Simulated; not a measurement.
Entries from a set of simulations; values are calculated unless marked as measured.

### Simulated STM of Rh(110)-(3x1)-Pb, top site

The cell holds 16 atoms: 15 Rh and 1 Pb. Its edges and angles: a = 3.800 Å, b = 8.061 Å, c = 25.311 Å, α = 90.0°, β = 90.0°, γ = 90.0°. Vacuum lies along c.

| Property | Result |
| --- | --- |
| method | plane-wave DFT, PBE, built-in PAW; Tersoff-Hamann images (and 1 further level or step) |
| program | unnamed code |
| settings of one run | cutoff 420 eV, 16×8×1 k-mesh, Fermi-Dirac occupations, smearing width 0.05 eV, surface Rh(110)-(3x1)-Pb, top site, biases (-0.3, -1, -2, 0.3, 1, 2) V, heights (3, 5) Å, PAW set soft 2 |
| cost | 4 runs, 14 min in all on 4 threads of Arm Neoverse V1, shared host (the runs of this entry) |
| notes | The program’s warnings: xc potential rough in thin density. The in-plane cell was held at the value typed in, not relaxed. Spin-orbit coupling is left out, which matters for the bands of elements this heavy. |
| work function | 3.88 eV |
| filled states, sample bias -0.3 V, setpoint the mean density at 5 Å | corrugation 1.6 Å, highest over Pb |
| filled states, sample bias -1 V, setpoint the mean density at 5 Å | corrugation 1.6 Å, highest over Pb |
| filled states, sample bias -2 V, setpoint the mean density at 5 Å | corrugation 1.6 Å, highest over Pb |
| empty states, sample bias +0.3 V, setpoint the mean density at 5 Å | corrugation 1.3 Å, highest over Pb |
| empty states, sample bias +1 V, setpoint the mean density at 5 Å | corrugation 0.83 Å, highest over Pb |
| empty states, sample bias +2 V, setpoint the mean density at 5 Å | corrugation 1.1 Å, highest over Pb |

The bright spots lie over Pb in the filled states and over Pb in the empty states, with corrugations from 0.83 to 1.6 Å. Between 3 and 5 Å the density falls as exp(−2κz) with κ from 0.90 to 1.17 Å⁻¹, so the current drops by a factor of 6.1 to 10 per ångström.

[Hosts, paths, dates, database ids (printed as entryN), source tags and the programs' standing remarks are cut or masked in the printed files.]
